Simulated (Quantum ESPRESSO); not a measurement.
# NaMnCl3: parallel and opposed starts

Does NaMnCl3 prefer parallel or opposed moments?

Calculated with Quantum ESPRESSO 7.5; PBEsol with U = 4 eV on Mn d (ortho-atomic projectors); plane waves with GBRV 1.5 PBEsol potentials, no spin-orbit coupling.

**1. The structure**

It takes space group R-3 (No. 148, trigonal). The conventional cell has a = 6.591 Å, b = 6.591 Å, c = 18.627 Å, α = 90.00°, β = 90.00°, γ = 120.00°. Nearest to Na lie 6 Cl at 2.72 to 2.90 Å. Nearest to Mn lie 6 Cl at 2.52 to 2.59 Å. Cl has 2 Mn at 2.52 to 2.59 Å and 2 Na at 2.72 to 2.90 Å nearest. Farther neighbours and most contacts between anions are not listed.

Structure file:

```cif
data_structure
_symmetry_space_group_name_H-M 'R-3:H'
_symmetry_Int_Tables_number 148
_cell_length_a 6.5910
_cell_length_b 6.5910
_cell_length_c 18.6270
_cell_angle_alpha 90.000
_cell_angle_beta 90.000
_cell_angle_gamma 120.000
_cell_volume 700.77
loop_
_atom_site_label
_atom_site_type_symbol
_atom_site_symmetry_multiplicity
_atom_site_Wyckoff_symbol
_atom_site_fract_x
_atom_site_fract_y
_atom_site_fract_z
_atom_site_occupancy
Na1 Na 6 c 0.00000 0.00000 0.14490 1
Mn1 Mn 6 c 0.33333 0.66667 0.00737 1
Cl1 Cl 18 f 0.37130 0.01050 0.07770 1
```

The cell comes from the Crystallography Open Database.

**2. Run 1, typed as ferro ++**

The signs are those of the starting moments on the seeded atoms, the atoms that are given a moment.

pw.in reads:

```
&CONTROL
  calculation = 'scf'
  prefix = 'pwscf'
  outdir = './tmp'
  pseudo_dir = './pseudo'
  disk_io = 'nowf'
/
&SYSTEM
  ibrav = 0
  celldm(1) = 8
  nat = 10
  ntyp = 3
  ecutwfc = 40
  ecutrho = 280
  nbnd = 64
  occupations = 'smearing'
  smearing = 'fd'
  degauss = 0.00367493
  nspin = 2
  starting_magnetization(1) = 0
  starting_magnetization(2) = 0.3
  starting_magnetization(3) = 0
/
&ELECTRONS
  conv_thr = 2d-08
  electron_maxstep = 150
  mixing_beta = 0.3
/
ATOMIC_SPECIES
Na     22.9898 na_pbesol_v1.5.uspp.F.UPF
Mn     54.9380 mn_pbesol_v1.5.uspp.F.UPF
Cl     35.4500 cl_pbesol_v1.4.uspp.F.UPF
CELL_PARAMETERS alat
   0.7784490554630    0.4494377717186    1.4666636884752
  -0.7784490554630    0.4494377717186    1.4666636884752
   0.0000000000000   -0.8988755434372    1.4666636884752
ATOMIC_POSITIONS crystal
Na      0.1449000000    0.1449000000    0.1449000000
Na      0.8551000000    0.8551000000    0.8551000000
Mn      0.3407000000    0.3407000000    0.3407000000
Mn      0.6593000000    0.6593000000    0.6593000000
Cl      0.4490000000    0.7169000000    0.0672000000
Cl      0.0672000000    0.4490000000    0.7169000000
Cl      0.7169000000    0.0672000000    0.4490000000
Cl      0.5510000000    0.2831000000    0.9328000000
Cl      0.9328000000    0.5510000000    0.2831000000
Cl      0.2831000000    0.9328000000    0.5510000000
K_POINTS automatic
4 4 4 0 0 0
HUBBARD {ortho-atomic}
U Mn-3d 4.0000
```

Started as:

```sh
$ OMP_NUM_THREADS=1 mpirun -n 4 pw.x -nk 4 -in pw.in > pw.out
```

The log of the run:

```text
Program PWSCF v.7.5 starts

     Message from routine setup:
     using ibrav=0 with symmetry is DISCOURAGED, use correct ibrav instead

     K-points division:     npool     =       4
     Subspace diagonalization in iterative solution of the eigenvalue problem:

     G-vector sticks info
     --------------------
     sticks:   dense  smooth     PW     G-vecs:    dense   smooth      PW
     Sum        3409    1945    555               124791    53855    8311

     Using Slab Decomposition

     bravais-lattice index     =            0
     lattice parameter (alat)  =       8.0000  a.u.
     unit-cell volume          =    1576.3459 (a.u.)^3
     number of atoms/cell      =           10
     number of atomic types    =            3
     number of electrons       =        90.00
     number of Kohn-Sham states=           64
     kinetic-energy cutoff     =      40.0000  Ry
     charge density cutoff     =     280.0000  Ry
     scf convergence threshold =      2.0E-08
     mixing beta               =       0.3000
     number of iterations used =            8  plain     mixing
     Exchange-correlation= SLA  PW   PSX  PSC
                           (   1   4  10   8   0   0   0)
     Hubbard projectors: ortho-atomic
     Hubbard parameters of DFT+U (Dudarev formulation) in eV:
     U(Mn-3d) =  4.0000

     Internal variables: lda_plus_u =T, lda_plus_u_kind = 0

     Internal variables: orbital_resolved =F, hub_pot_fix =F, apply_U = F

     celldm(1)=   8.000000  celldm(2)=   0.000000  celldm(3)=   0.000000
     celldm(4)=   0.000000  celldm(5)=   0.000000  celldm(6)=   0.000000

     crystal axes: (cart. coord. in units of alat)
               a(1) = (   0.778449   0.449438   1.466664 )
               a(2) = (  -0.778449   0.449438   1.466664 )
               a(3) = (   0.000000  -0.898876   1.466664 )

     reciprocal axes: (cart. coord. in units 2 pi/alat)
               b(1) = (  0.642303  0.370834  0.227273 )
               b(2) = ( -0.642303  0.370834  0.227273 )
               b(3) = (  0.000000 -0.741667  0.227273 )

     PseudoPot. # 1 for Na read from file:
     na_pbesol_v1.5.uspp.F.UPF
     Pseudo is Ultrasoft, Zval =  9.0
     Generated by new atomic code, or converted to UPF format
     Using radial grid of  819 points,  5 beta functions with:
                l(1) =   0
                l(2) =   0
                l(3) =   1
                l(4) =   1
                l(5) =   2
     Q(r) pseudized with  8 coefficients,  rinner =    1.250   1.250   1.250
                                                       1.250   1.250

     PseudoPot. # 2 for Mn read from file:
     mn_pbesol_v1.5.uspp.F.UPF
     Pseudo is Ultrasoft + core correction, Zval = 15.0
     Generated by new atomic code, or converted to UPF format
     Using radial grid of  859 points,  6 beta functions with:
                l(1) =   0
                l(2) =   0
                l(3) =   1
                l(4) =   1
                l(5) =   2
                l(6) =   2
     Q(r) pseudized with  8 coefficients,  rinner =    0.950   0.950   0.950
                                                       0.950   0.950

     PseudoPot. # 3 for Cl read from file:
     cl_pbesol_v1.4.uspp.F.UPF
     Pseudo is Ultrasoft + core correction, Zval =  7.0
     Generated by new atomic code, or converted to UPF format
     Using radial grid of  909 points,  6 beta functions with:
                l(1) =   0
                l(2) =   0
                l(3) =   1
                l(4) =   1
                l(5) =   2
                l(6) =   2
     Q(r) pseudized with  8 coefficients,  rinner =    1.300   1.300   1.300
                                                       1.300   1.300

     atomic species   valence    mass     pseudopotential
     Na                9.00    22.98980     Na( 1.00)
     Mn               15.00    54.93800     Mn( 1.00)
     Cl                7.00    35.45000     Cl( 1.00)

     Starting magnetic structure
     atomic species   magnetization
     Na              0.000
     Mn              0.300
     Cl              0.000

      6 Sym. Ops., with inversion, found

   Cartesian axes

     site n.     atom                  positions (alat units)
         1        Na     tau(   1) = (   0.0000000  -0.0000000   0.6375587  )
         2        Na     tau(   2) = (   0.0000000  -0.0000000   3.7624324  )
         3        Mn     tau(   3) = (   0.0000000   0.0000000   1.4990770  )
         4        Mn     tau(   4) = (   0.0000000   0.0000000   2.9009141  )
         5        Cl     tau(   5) = (  -0.2085465   0.4635951   1.8085430  )
         6        Cl     tau(   6) = (  -0.2972118  -0.4124041   1.8085430  )
         7        Cl     tau(   7) = (   0.5057584  -0.0511910   1.8085430  )
         8        Cl     tau(   8) = (   0.2085465  -0.4635951   2.5914481  )
         9        Cl     tau(   9) = (   0.2972118   0.4124041   2.5914481  )
        10        Cl     tau(  10) = (  -0.5057584   0.0511910   2.5914481  )

     number of k points=    14  Fermi-Dirac smearing, width (Ry)=  0.0037
                       cart. coord. in units 2pi/alat
        k(    1) = (   0.0000000   0.0000000   0.0000000), wk =   0.0156250
        k(    2) = (   0.0000000  -0.1854168   0.0568183), wk =   0.0937500
        k(    3) = (   0.0000000   0.3708337  -0.1136366), wk =   0.0468750
        k(    4) = (  -0.1605757  -0.0927084   0.1136366), wk =   0.0937500
        k(    5) = (  -0.1605757   0.4635421  -0.0568183), wk =   0.0937500
        [... 9 further k-points ...]

     Dense  grid:   124791 G-vectors     FFT dimensions: (  75,  75,  75)

     Smooth grid:    53855 G-vectors     FFT dimensions: (  60,  60,  60)

     Check: negative core charge=   -0.000017
     Generating pointlists ...
     new r_m :   0.2649 (alat units)  2.1192 (a.u.) for type    1
     new r_m :   0.2455 (alat units)  1.9639 (a.u.) for type    2
     new r_m :   0.2455 (alat units)  1.9639 (a.u.) for type    3

     Initial potential from superposition of free atoms

     starting charge      88.9869, renormalised to      90.0000

     negative rho (up, down):  4.631E-02 4.666E-02

     STARTING HUBBARD OCCUPATIONS:

     =================== HUBBARD OCCUPATIONS ===================
     ------------------------ ATOM    3 ------------------------
     Tr[ns(  3)] (up, down, total) =   5.00000  0.00000  5.00000
     Atomic magnetic moment for atom   3 =   5.00000
     [... lines left out ...]
     ------------------------ ATOM    4 ------------------------
     Tr[ns(  4)] (up, down, total) =   5.00000  0.00000  5.00000
     Atomic magnetic moment for atom   4 =   5.00000
     [... lines left out ...]
     Number of occupied Hubbard levels =   10.0000

     Atomic wfc used for Hubbard projectors are orthogonalized

     Starting wfcs are   60 randomized atomic wfcs +    4 random wfcs

     Self-consistent Calculation

     iteration #  1     ecut=    40.00 Ry     beta= 0.30
     Davidson diagonalization with overlap
     ethr =  1.00E-02,  avg # of iterations =  6.1

     =================== HUBBARD OCCUPATIONS ===================
     ------------------------ ATOM    3 ------------------------
     Tr[ns(  3)] (up, down, total) =   4.97544  0.17542  5.15086
     Atomic magnetic moment for atom   3 =   4.80002
     [... lines left out ...]
     ------------------------ ATOM    4 ------------------------
     Tr[ns(  4)] (up, down, total) =   4.97544  0.17542  5.15086
     Atomic magnetic moment for atom   4 =   4.80002
     [... lines left out ...]
     Number of occupied Hubbard levels =   10.3017

     Threshold (ethr) on eigenvalues was too large:
     Diagonalizing with lowered threshold

     Davidson diagonalization with overlap
     ethr =  3.72E-04,  avg # of iterations =  5.0

     negative rho (up, down):  4.646E-02 4.657E-02

     total energy              =    -812.55145328 Ry
     estimated scf accuracy    <       0.33638232 Ry

     total magnetization       =    10.00 Bohr mag/cell
     absolute magnetization    =    10.00 Bohr mag/cell

     iteration #  2     ecut=    40.00 Ry     beta= 0.30
     Davidson diagonalization with overlap
     ethr =  3.74E-04,  avg # of iterations =  1.9

     negative rho (up, down):  4.608E-02 4.594E-02

     total energy              =    -812.58061460 Ry
     estimated scf accuracy    <       0.06793648 Ry

     total magnetization       =    10.00 Bohr mag/cell
     absolute magnetization    =    10.00 Bohr mag/cell

     iteration #  3     ecut=    40.00 Ry     beta= 0.30
     Davidson diagonalization with overlap
     ethr =  7.55E-05,  avg # of iterations =  7.8

     negative rho (up, down):  4.544E-02 4.509E-02

     total energy              =    -812.59424314 Ry
     estimated scf accuracy    <       0.01518004 Ry

     total magnetization       =    10.00 Bohr mag/cell
     absolute magnetization    =    10.00 Bohr mag/cell

     [... further iterations left out ...]

     iteration #  7     ecut=    40.00 Ry     beta= 0.30
     Davidson diagonalization with overlap
     ethr =  1.47E-08,  avg # of iterations =  4.1

     negative rho (up, down):  4.487E-02 4.426E-02

     total energy              =    -812.59715539 Ry
     estimated scf accuracy    <       0.00000280 Ry

     total magnetization       =    10.00 Bohr mag/cell
     absolute magnetization    =    10.01 Bohr mag/cell

     iteration #  8     ecut=    40.00 Ry     beta= 0.30
     Davidson diagonalization with overlap
     ethr =  3.12E-09,  avg # of iterations =  2.4

     negative rho (up, down):  4.486E-02 4.424E-02

     total energy              =    -812.59715680 Ry
     estimated scf accuracy    <       0.00000052 Ry

     total magnetization       =    10.00 Bohr mag/cell
     absolute magnetization    =    10.01 Bohr mag/cell

     iteration #  9     ecut=    40.00 Ry     beta= 0.30
     Davidson diagonalization with overlap
     ethr =  5.82E-10,  avg # of iterations =  2.3

     negative rho (up, down):  4.486E-02 4.423E-02

     total energy              =    -812.59715731 Ry
     estimated scf accuracy    <       0.00000007 Ry

     total magnetization       =    10.00 Bohr mag/cell
     absolute magnetization    =    10.01 Bohr mag/cell

     iteration # 10     ecut=    40.00 Ry     beta= 0.30
     Davidson diagonalization with overlap
     ethr =  7.86E-11,  avg # of iterations =  2.6

     negative rho (up, down):  4.486E-02 4.422E-02

     Magnetic moment per site  (integrated on atomic sphere of radius R)
     atom   1 (R=0.265)  charge=  8.0981  magn=  0.0037
     atom   2 (R=0.265)  charge=  8.0981  magn=  0.0037
     atom   3 (R=0.245)  charge= 12.9780  magn=  4.4778
     atom   4 (R=0.245)  charge= 12.9780  magn=  4.4778
     atom   5 (R=0.245)  charge=  5.5582  magn=  0.0378
     atom   6 (R=0.245)  charge=  5.5582  magn=  0.0378
     atom   7 (R=0.245)  charge=  5.5582  magn=  0.0378
     atom   8 (R=0.245)  charge=  5.5582  magn=  0.0378
     atom   9 (R=0.245)  charge=  5.5582  magn=  0.0378
     atom  10 (R=0.245)  charge=  5.5582  magn=  0.0378

     End of self-consistent calculation

     =================== HUBBARD OCCUPATIONS ===================
     ------------------------ ATOM    3 ------------------------
     Tr[ns(  3)] (up, down, total) =   4.98577  0.23420  5.21997
     Atomic magnetic moment for atom   3 =   4.75157
     [... lines left out ...]
     ------------------------ ATOM    4 ------------------------
     Tr[ns(  4)] (up, down, total) =   4.98577  0.23420  5.21997
     Atomic magnetic moment for atom   4 =   4.75157
     [... lines left out ...]
     Number of occupied Hubbard levels =   10.4399

     [... lines left out ...]
     the Fermi energy is     4.9774 ev

!    total energy              =    -812.59715763 Ry
     estimated scf accuracy    <          7.0E-09 Ry
     smearing contrib. (-TS)   =      -0.00000000 Ry
     internal energy E=F+TS    =    -812.59715763 Ry

     The total energy is F=E-TS. E is the sum of the following terms:
     one-electron contribution =    -557.33275171 Ry
     hartree contribution      =     302.90868708 Ry
     xc contribution           =    -137.47933652 Ry
     ewald contribution        =    -420.76197905 Ry
     Hubbard energy            =       0.06822257 Ry

     total magnetization       =    10.00 Bohr mag/cell
     absolute magnetization    =    10.01 Bohr mag/cell

     convergence has been achieved in  10 iterations

=------------------------------------------------------------------------------=
   JOB DONE.
=------------------------------------------------------------------------------=
```

It took 92 s on 4 MPI ranks of Arm Neoverse V2, shared host; peak memory 1.1 GiB.

Spin moment in the atom's sphere by atom:

```
atom  spin moment in the atom's sphere (μB)
 Na1                                   0.00
 Na2                                   0.00
 Mn3                                   4.48
 Mn4                                   4.48
 Cl5                                   0.04
 Cl6                                   0.04
 Cl7                                   0.04
 Cl8                                   0.04
 Cl9                                   0.04
Cl10                                   0.04
```

Numbers from this step:

| Quantity | Value |
| --- | --- |
| smearing term TS | 1.34e-17 eV |
| magnetization | 10 μB |
| absolute magnetization | 10.01 μB |
| final state | ferromagnetic |

Spin density in the ac plane of the conventional cell at fractional y = 0.000, with atoms of Na and Mn and Cl within 0.2 Å of it.

Ten even steps from '_' (0.0 e/Å³) to '@' (5.4 e/Å³), each cell a mean:
```
____________________________________
____________________________________
____________________________________
____________________________________
____________________________________
____________________________________
____________________________________
**::____________________________..==
##--____________________________..**
____________________________________
____________________________________
____________________________________
____________________________________
____________________________________
____________________________________
@@--____________________________..##
--..______________________________::
____________________________________
____________________________________
____________________________________
____________________________________
____________________________________
____________________________________
____________________________________
```
Columns run along a (6.6 Å), rows up along c (18.6 Å), edges of the conventional cell, whose origin can differ from the input's. Atoms in or near the plane, at fractional coordinates: Na at (0.00, 0.14), Na at (0.00, 0.86), Mn at (0.00, 0.34), Mn at (0.00, 0.66), Cl at (0.37, 0.08), Cl at (0.32, 0.74), Cl at (0.63, 0.92), Cl at (0.68, 0.26).

Valence density in the ac plane of the conventional cell at fractional y = 0.000, with atoms of Na and Mn and Cl within 0.2 Å of it. It is the smooth field of the valence electrons, not physical close to the nuclei.

Ten steps, logarithmic in the rise over the least value, from '0' (0 e/Å³) to '9' (20 e/Å³), each cell a mean:
```
000000000123320000
000000001342442000
530000001344431014
962000000011100048
310112110000000002
001344442000000000
111344442000000011
862122210000000148
873100000122322258
210000000244443211
000000000134442100
000000000001110000
000012210000000000
001244442100000000
321244442100000013
973112211000000259
752000000012332236
000000000134344210
000000000124443100
530000000001110014
962011221000000048
310134444200000012
000134344210000000
000011221100000000
```
Columns run along a (6.6 Å), rows up along c (18.6 Å), edges of the conventional cell, whose origin can differ from the input's. Atoms in or near the plane, at fractional coordinates: Na at (0.00, 0.14), Na at (0.00, 0.86), Mn at (0.00, 0.34), Mn at (0.00, 0.66), Cl at (0.37, 0.08), Cl at (0.32, 0.74), Cl at (0.63, 0.92), Cl at (0.68, 0.26).

(Part 1 of 3 ends here.)

[Logs and program files are shortened in this print: banners, set-up blocks, solver, clock and traceback lines can be left out without a mark of their own.]

[Logs are printed without paths, hosts, clocks, repeated set-up lines and the standing remarks that a program may print on its own settings, such as how far it seeks lower states.]

[Hosts, paths, dates, database ids (printed as entryN), source tags and the programs' standing remarks are cut or masked in the printed files.]

[Where a cell is said to come from a database of computed structures, the database is the Materials Project.]
